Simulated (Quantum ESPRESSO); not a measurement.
# GeF2 (invented, CdI2 type): band edges, effective masses and transport

Wanted: the gap, valleys, effective masses and constant-relaxation-time transport of GeF2 (invented, CdI2 type).

Main program and level: Quantum ESPRESSO 7.5; DFT LDA, scalar-relativistic, plane waves, PseudoDojo norm-conserving pseudopotentials.

### 1. The structure

It takes space group P-3m1 (No. 164, trigonal). Conventional cell: a = 2.913 Å, b = 2.913 Å, c = 5.279 Å, α = 90.00°, β = 90.00°, γ = 120.00°. Nearest to Ge lie 6 F at 2.06 Å. Nearest to F lie 3 Ge at 2.06 Å. Farther neighbours and most contacts between anions are not listed.

### 2. A first look on a coarse mesh

A cheap first run: it tells metal from semiconductor and sets the mesh and the occupations of what follows.

Input file probe.in:

```
 &control
    calculation='scf',
    prefix='x',
    outdir='./tmp',
    pseudo_dir='./pseudo',
    tprnfor=.true.,
    tstress=.true.,
    verbosity='high',
 /
 &system
    ibrav=0,
    nat=3,
    ntyp=2,
    ecutwfc=84.0,
    occupations='smearing',
    smearing='gaussian',
    degauss=0.01,
 /
 &electrons
    conv_thr=1.0d-07,
    mixing_beta=0.7,
    electron_maxstep=100,
 /
ATOMIC_SPECIES
 Ge     72.6300  Ge.upf
 F      18.9984  F.upf
CELL_PARAMETERS angstrom
     2.913278106    0.000000000    0.000000000
    -1.456639053    2.522972848    0.000000000
     0.000000000    0.000000000    5.278680000
ATOMIC_POSITIONS crystal
 Ge     0.000000000   0.000000000   0.000000000
 F      0.333333333   0.666666667   0.225310000
 F      0.666666667   0.333333333   0.774690000
K_POINTS automatic
 9 9 4 0 0 0
```

On the command line:

```bash
OMP_NUM_THREADS=1 mpirun -n 4 pw.x -nk 4 -in probe.in > probe.out
```

The log of the run:

```text
Program PWSCF v.7.5

     This program is part of the open-source Quantum ESPRESSO suite
     for quantum simulation of materials; please cite
         "P. Giannozzi et al., J. Phys.:Condens. Matter 21 395502 (2009);
         "P. Giannozzi et al., J. Phys.:Condens. Matter 29 465901 (2017);
         "P. Giannozzi et al., J. Chem. Phys. 152 154105 (2020);
     in publications or presentations arising from this work. More details at

     Message from routine setup:
     using ibrav=0 with symmetry is DISCOURAGED, use correct ibrav instead

     G-vector sticks info
     --------------------
     sticks:   dense  smooth     PW     G-vecs:    dense   smooth      PW
     Sum         703     703    211                27161    27161    4357

     Using Slab Decomposition

     bravais-lattice index     =            0
     lattice parameter (alat)  =       5.5053  a.u.
     unit-cell volume          =     261.8282 (a.u.)^3
     number of atoms/cell      =            3
     number of atomic types    =            2
     number of electrons       =        28.00
     number of Kohn-Sham states=           18
     kinetic-energy cutoff     =      84.0000  Ry
     charge density cutoff     =     336.0000  Ry
     scf convergence threshold =      1.0E-07
     mixing beta               =       0.7000
     number of iterations used =            8  plain     mixing
     Exchange-correlation= SLA  PW   NOGX NOGC
                           (   1   4   0   0   0   0   0)

     celldm(1)=   5.505298  celldm(2)=   0.000000  celldm(3)=   0.000000
     celldm(4)=   0.000000  celldm(5)=   0.000000  celldm(6)=   0.000000

     crystal axes: (cart. coord. in units of alat)
               a(1) = (   1.000000   0.000000   0.000000 )
               a(2) = (  -0.500000   0.866025   0.000000 )
               a(3) = (   0.000000   0.000000   1.811938 )

     reciprocal axes: (cart. coord. in units 2 pi/alat)
               b(1) = (  1.000000  0.577350 -0.000000 )
               b(2) = (  0.000000  1.154701  0.000000 )
               b(3) = (  0.000000 -0.000000  0.551895 )

     PseudoPot. # 1 for Ge read from file:
     ./pseudo/Ge.upf
     Pseudo is Norm-conserving + core correction, Zval = 14.0
     Using radial grid of 1524 points,  6 beta functions with:
                l(1) =   0
                l(2) =   0
                l(3) =   1
                l(4) =   1
                l(5) =   2
                l(6) =   2

     PseudoPot. # 2 for F  read from file:
     ./pseudo/F.upf
     Pseudo is Norm-conserving + core correction, Zval =  7.0
     Using radial grid of  824 points,  5 beta functions with:
                l(1) =   0
                l(2) =   0
                l(3) =   1
                l(4) =   1
                l(5) =   2

     atomic species   valence    mass     pseudopotential
     Ge               14.00    72.63000     Ge( 1.00)
     F                 7.00    18.99840     F ( 1.00)

     12 Sym. Ops., with inversion, found

                                    s                        frac. trans.

      isym =  1     identity

 cryst.   s( 1) = (     1          0          0      )
                  (     0          1          0      )
                  (     0          0          1      )

 cart.    s( 1) = (  1.0000000  0.0000000  0.0000000 )
                  (  0.0000000  1.0000000  0.0000000 )
                  (  0.0000000  0.0000000  1.0000000 )

      isym =  2     180 deg rotation - cart. axis [1,0,0]

 cryst.   s( 2) = (     1          0          0      )
                  (    -1         -1          0      )
                  (     0          0         -1      )

 cart.    s( 2) = (  1.0000000  0.0000000  0.0000000 )
                  (  0.0000000 -1.0000000  0.0000000 )
                  (  0.0000000  0.0000000 -1.0000000 )

      isym =  3     120 deg rotation - cryst. axis [0,0,1]

 cryst.   s( 3) = (     0          1          0      )
                  (    -1         -1          0      )
                  (     0          0          1      )

 cart.    s( 3) = ( -0.5000000 -0.8660254  0.0000000 )
                  (  0.8660254 -0.5000000  0.0000000 )
                  (  0.0000000  0.0000000  1.0000000 )

      isym =  4     120 deg rotation - cryst. axis [0,0,-1]

 cryst.   s( 4) = (    -1         -1          0      )
                  (     1          0          0      )
                  (     0          0          1      )

 cart.    s( 4) = ( -0.5000000  0.8660254  0.0000000 )
                  ( -0.8660254 -0.5000000  0.0000000 )
                  (  0.0000000  0.0000000  1.0000000 )

      isym =  5     180 deg rotation - cryst. axis [0,1,0]

 cryst.   s( 5) = (    -1         -1          0      )
[...]
cart.    s( 5) = ( -0.5000000 -0.8660254  0.0000000 )
[...]
isym =  6     180 deg rotation - cryst. axis [1,1,0]

 cryst.   s( 6) = (     0          1          0      )
[...]
cart.    s( 6) = ( -0.5000000  0.8660254  0.0000000 )
[...]
isym =  7     inversion

 cryst.   s( 7) = (    -1          0          0      )
[...]
cart.    s( 7) = ( -1.0000000  0.0000000  0.0000000 )
[...]
isym =  8     inv. 180 deg rotation - cart. axis [1,0,0]

 cryst.   s( 8) = (    -1          0          0      )
[...]
cart.    s( 8) = ( -1.0000000  0.0000000  0.0000000 )
[...]
isym =  9     inv. 120 deg rotation - cryst. axis [0,0,1]

 cryst.   s( 9) = (     0         -1          0      )
[...]
cart.    s( 9) = (  0.5000000  0.8660254  0.0000000 )
[...]
isym = 10     inv. 120 deg rotation - cryst. axis [0,0,-1]

 cryst.   s(10) = (     1          1          0      )
[...]
cart.    s(10) = (  0.5000000 -0.8660254  0.0000000 )
[...]
isym = 11     inv. 180 deg rotation - cryst. axis [0,1,0]

 cryst.   s(11) = (     1          1          0      )
                  (     0         -1          0      )
                  (     0          0          1      )

 cart.    s(11) = (  0.5000000  0.8660254  0.0000000 )
                  (  0.8660254 -0.5000000  0.0000000 )
                  (  0.0000000  0.0000000  1.0000000 )

      isym = 12     inv. 180 deg rotation - cryst. axis [1,1,0]

 cryst.   s(12) = (     0         -1          0      )
                  (    -1          0          0      )
                  (     0          0          1      )

 cart.    s(12) = (  0.5000000 -0.8660254  0.0000000 )
[...]
k = 0.1111 0.5774 0.0000 (  3414 PWs)   bands (ev):

[...]
k = 0.1111 0.5774 0.1380 (  3410 PWs)   bands (ev):

[...]
k = 0.1111 0.5774-0.2759 (  3400 PWs)   bands (ev):

[...]
k = 0.2222 0.3849 0.0000 (  3418 PWs)   bands (ev):

[...]
k = 0.2222 0.3849 0.1380 (  3426 PWs)   bands (ev):

[...]
k = 0.2222 0.3849-0.2759 (  3406 PWs)   bands (ev):

[...]
k = 0.2222 0.5132 0.0000 (  3401 PWs)   bands (ev):

[...]
k = 0.2222 0.5132 0.1380 (  3406 PWs)   bands (ev):

[...]
k = 0.2222 0.5132-0.2759 (  3412 PWs)   bands (ev):

[...]
k = 0.3333 0.5774 0.0000 (  3402 PWs)   bands (ev):

[...]
k = 0.3333 0.5774 0.1380 (  3411 PWs)   bands (ev):

[...]
k = 0.3333 0.5774-0.2759 (  3426 PWs)   bands (ev):

[...]
occupation numbers
[...]
k = 0.0000 0.1283-0.1380 (  3376 PWs)   bands (ev):

[...]
occupation numbers
[...]
k = 0.0000 0.2566-0.1380 (  3395 PWs)   bands (ev):

[...]
occupation numbers
[...]
k = 0.0000 0.3849-0.1380 (  3409 PWs)   bands (ev):

[...]
occupation numbers
[...]
k = 0.0000 0.5132-0.1380 (  3405 PWs)   bands (ev):

[...]
14.9003  15.8896

     occupation numbers
[...]
0.0000   0.0000

          k =-0.1111 0.3208-0.1380 (  3404 PWs)   bands (ev):

[...]
14.2610  16.2506

     occupation numbers
[...]
0.0000   0.0000

          k =-0.1111 0.4491-0.1380 (  3407 PWs)   bands (ev):

   -18.2829 -17.6899 -17.5746 -17.4870 -17.4445 -16.9784 -16.0666  -2.8934
    -1.0936   0.4007   0.6570   1.5726   1.7384   7.0350  10.2506  13.5801
    13.8154  17.1082

     occupation numbers
     1.0000   1.0000   1.0000   1.0000   1.0000   1.0000   1.0000   1.0000
     1.0000   1.0000   1.0000   1.0000   1.0000   1.0000   0.0000   0.0000
     0.0000   0.0000

          k =-0.2222 0.5132-0.1380 (  3406 PWs)   bands (ev):

   -18.2309 -17.9121 -17.5539 -17.5005 -17.4397 -16.5841 -16.0878  -2.7310
    -0.9944  -0.2821   0.3262   1.4040   1.6789   7.3227  10.5929  12.3350
    14.1540  17.8330

     occupation numbers
     1.0000   1.0000   1.0000   1.0000   1.0000   1.0000   1.0000   1.0000
     1.0000   1.0000   1.0000   1.0000   1.0000   1.0000   0.0000   0.0000
     0.0000   0.0000

     the Fermi energy is     8.4507 ev

!    total energy              =    -276.72990286 Ry
     estimated scf accuracy    <       0.00000001 Ry
     smearing contrib. (-TS)   =      -0.00000000 Ry
     internal energy E=F+TS    =    -276.72990286 Ry

     The total energy is F=E-TS. E is the sum of the following terms:
     one-electron contribution =    -172.20623583 Ry
     hartree contribution      =     104.61042288 Ry
     xc contribution           =     -64.72095157 Ry
     ewald contribution        =    -144.41313834 Ry

     convergence has been achieved in   7 iterations

     Forces acting on atoms (cartesian axes, Ry/au):

     atom    1 type  1   force =    -0.00000000    0.00000000    0.00000000
     atom    2 type  2   force =     0.00000000    0.00000000    0.09721965
     atom    3 type  2   force =     0.00000000    0.00000000   -0.09721965
     The non-local contrib.  to forces
     atom    1 type  1   force =     0.00000000    0.00000000    0.00000000
     atom    2 type  2   force =     0.00000000   -0.00000000   -0.72829519
     atom    3 type  2   force =     0.00000000    0.00000000    0.72829519
     The ionic contribution  to forces
     atom    1 type  1   force =     0.00000000    0.00000000   -0.00000000
     atom    2 type  2   force =     0.00000001   -0.00000001   21.90425062
     atom    3 type  2   force =    -0.00000001    0.00000001  -21.90425062
     The local contribution  to forces
     atom    1 type  1   force =    -0.00000000    0.00000000    0.00000000
     atom    2 type  2   force =     0.00000018   -0.00000010  -21.08703773
     atom    3 type  2   force =    -0.00000018    0.00000010   21.08703773
     The core correction contribution to forces
     atom    1 type  1   force =     0.00000000    0.00000000    0.00000000
     atom    2 type  2   force =    -0.00000000    0.00000000    0.00818227
     atom    3 type  2   force =     0.00000000   -0.00000000   -0.00818227
     The Hubbard contrib.    to forces
     atom    1 type  1   force =     0.00000000    0.00000000    0.00000000
     atom    2 type  2   force =     0.00000000    0.00000000    0.00000000
     atom    3 type  2   force =     0.00000000    0.00000000    0.00000000
     The SCF correction term to forces
     atom    1 type  1   force =    -0.00000000    0.00000000   -0.00000000
     atom    2 type  2   force =    -0.00000000    0.00000000    0.00011968
     atom    3 type  2   force =     0.00000000   -0.00000000   -0.00011968

     Total force =     0.137489     Total SCF correction =     0.000169

     Computing stress (Cartesian axis) and pressure

          total   stress  (Ry/bohr**3)                   (kbar)     P=      340.22
   0.00266663  -0.00000000   0.00000000          392.27       -0.00        0.00
   0.00000000   0.00266663   0.00000000            0.00      392.27        0.00
   0.00000000   0.00000000   0.00160508            0.00        0.00      236.12

     kinetic stress (kbar)  74531.07      0.00      0.00
                                0.00  74531.07      0.00
                                0.00      0.00  74773.26

     local   stress (kbar) -49331.16      0.00     -0.00
                                0.00 -49331.16      0.00
                               -0.00      0.00  56947.96

     nonloc. stress (kbar) -43674.68     -0.00      0.00
                               -0.00 -43674.68      0.00
                                0.00      0.00 -43731.64

     hartree stress (kbar)  35191.52     -0.00      0.00
                               -0.00  35191.52      0.00
                                0.00      0.00 -11608.91

     exc-cor stress (kbar)   6166.52      0.00      0.00
                                0.00   6166.52      0.00
                                0.00      0.00   6166.52

     corecor stress (kbar) -15384.71      0.00     -0.00
                                0.00 -15384.71      0.00
                               -0.00      0.00 -15386.82

     ewald   stress (kbar)  -7106.29     -0.00      0.00
                               -0.00  -7106.29     -0.00
                                0.00     -0.00 -66924.23

     hubbard stress (kbar)      0.00      0.00      0.00
                                0.00      0.00      0.00
                                0.00      0.00      0.00

     DFT-D   stress (kbar)      0.00      0.00      0.00
[...]
XDM     stress (kbar)      0.00      0.00      0.00
[...]
dft-nl  stress (kbar)      0.00      0.00      0.00
                                0.00      0.00      0.00
                                0.00      0.00      0.00

     TS-vdW  stress (kbar)      0.00      0.00      0.00
                                0.00      0.00      0.00
                                0.00      0.00      0.00

     MDB     stress (kbar)      0.00      0.00      0.00
                                0.00      0.00      0.00
                                0.00      0.00      0.00

     3D-RISM stress (kbar)      0.00      0.00      0.00
                                0.00      0.00      0.00
                                0.00      0.00      0.00

     Writing all to output data dir ./tmp/x.save/ :
     XML data file, charge density, pseudopotentials, collected wavefunctions

   JOB DONE.
```

Wall time 9.2 s (4 MPI ranks of Arm Neoverse V1, shared host); peak memory 0.09 GiB.

A gap read on the k-mesh alone can miss the band edges.

This step gave:

```yaml
free_energy: -3765.1021 eV
energy_per_atom: -1255.0340 eV
volume_per_atom: 12.93 Å³
pressure: 34.02 GPa
gap_on_the_ground_state_mesh: 1.758 eV
```

Force by atom:

| atom | x (eV/Å) | y (eV/Å) | z (eV/Å) | size |
| --- | --- | --- | --- | --- |
| Ge1 | 0.00 | 0.00 | 0.00 | 0.00 |
| F2 | 0.00 | 0.00 | 2.50 | 2.50 |
| F3 | 0.00 | 0.00 | -2.50 | 2.50 |

The cell starts compressed (34.0 GPa), and the mesh shows a gap of 1.76 eV.

(Continued in part 2 of 5.)

[Launcher and loader lines and one remark on files are left out of these logs.]

[Logs are printed without paths, hosts, clocks, repeated set-up lines and the standing remarks that a program may print on its own settings, such as how far it seeks lower states.]

[Hosts, paths, dates, database ids (printed as entryN), source tags and the programs' standing remarks are cut or masked in the printed files.]
